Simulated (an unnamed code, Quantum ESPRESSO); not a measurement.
## GaSb (001), zinc blende: biaxial strain and the free axis

A thin film takes the in-plane lattice of its substrate and is free along the normal. How do the free axis and the stress follow the misfit? The strained cell has c along the film normal; unstrained it is a = 4.3175 Å, b = 4.3175 Å, c = 6.1059 Å, α = 90.00°, β = 90.00°, γ = 90.00°, with 4 atoms.

Calculated with Quantum ESPRESSO 7.5, PBEsol, GBRV 1.5 ultrasoft potentials, cutoff 680 eV, Fermi–Dirac smearing 0.02 eV, k-mesh 7×7×5, no spin polarisation, no spin-orbit coupling.

Relaxed positions at 0 %:

```
atom       x       y       z
  Sb  0.5000  0.0000  0.7500
  Sb  0.0000  0.5000  0.2500
  Ga  0.0000  0.0000  0.0000
  Ga  0.5000  0.5000  0.5000
```

| ε∥ (%) | a (Å) | c (Å) | ε⊥ (%) | σ (GPa, tension positive) |
| --- | --- | --- | --- | --- |
| −3 | 4.1880 | 6.2602 | 2.527 | −2.96 |
| −2 | 4.2312 | 6.2066 | 1.650 | −1.92 |
| −1 | 4.2744 | 6.1530 | 0.771 | −0.96 |
| 0 | 4.3175 | 6.1001 | −0.095 | −0.08 |
| 2 | 4.4039 | 5.9871 | −1.946 | 1.46 |
| 3 | 4.4470 | 5.9306 | −2.871 | 2.17 |

**Question.** A film of this kind shows the reflection with d = c/4 at 2θ = 61.300° (Cu Kα1, λ = 1.5406 Å). What are its in-plane strain and stress?

Least squares with y = y0 + y1 ε + y2 ε² (ε in %) gives ε⊥ = −0.112 + (−0.8991) ε + (−0.0071) ε² and σ = −0.08 + (0.852) ε + (−0.035) ε² GPa. The linear terms put the ratio of free to applied strain at −0.899 and the biaxial modulus at 85 GPa.

Bragg's law gives c = 4λ/(2 sin θ) = 6.0440 Å, so ε⊥ = −1.013 %. Solving the quadratic for the root near zero gives ε∥ = 1.00 % and σ = 0.73 GPa. The run was made at +1 % and its stress is 0.69 GPa.

For a cubic crystal strained in (001), ε⊥/ε∥ = −R with R = 2C12/C11, the modulus is C11 + C12 − 2C12²/C11 = C11(1 + R/2 − R²/2), so C11 = 81 GPa and C12 = 37 GPa.

The negative ε² term means that the crystal stiffens in compression and softens in tension.

The same fit over all rows at other levels or in other programs gives the strain ratio = −0.906 with PBEsol (Quantum ESPRESSO, PseudoDojo), −0.913 with LDA (Quantum ESPRESSO, GBRV) and −0.905 with PBEsol (unnamed code).

Measured cost of this study's runs, whether or not they are used above (GaSb), on shared hosts:

| program | run | level | atoms | k-mesh | cutoff | hardware | runs | wall time |
| --- | --- | --- | --- | --- | --- | --- | --- | --- |
| unnamed code | cell relaxation | PBEsol | 2 | 8×8×8 | 600 eV | 8 threads of Arm Neoverse V1 | 1 | 3.9 s |
| unnamed code | cell relaxation | PBEsol | 4 | 7×7×5 | 600 eV | 8 threads of Arm Neoverse V1 | 1 | 9.4 s |
| unnamed code | cell relaxation and bands | PBEsol | 4 | 7×7×5 | 600 eV | 8 threads of Arm Neoverse V1 | 6 | 15 to 17 s each |

[Logs are printed without paths, hosts, clocks, repeated set-up lines and the standing remarks that a program may print on its own settings, such as how far it seeks lower states.]
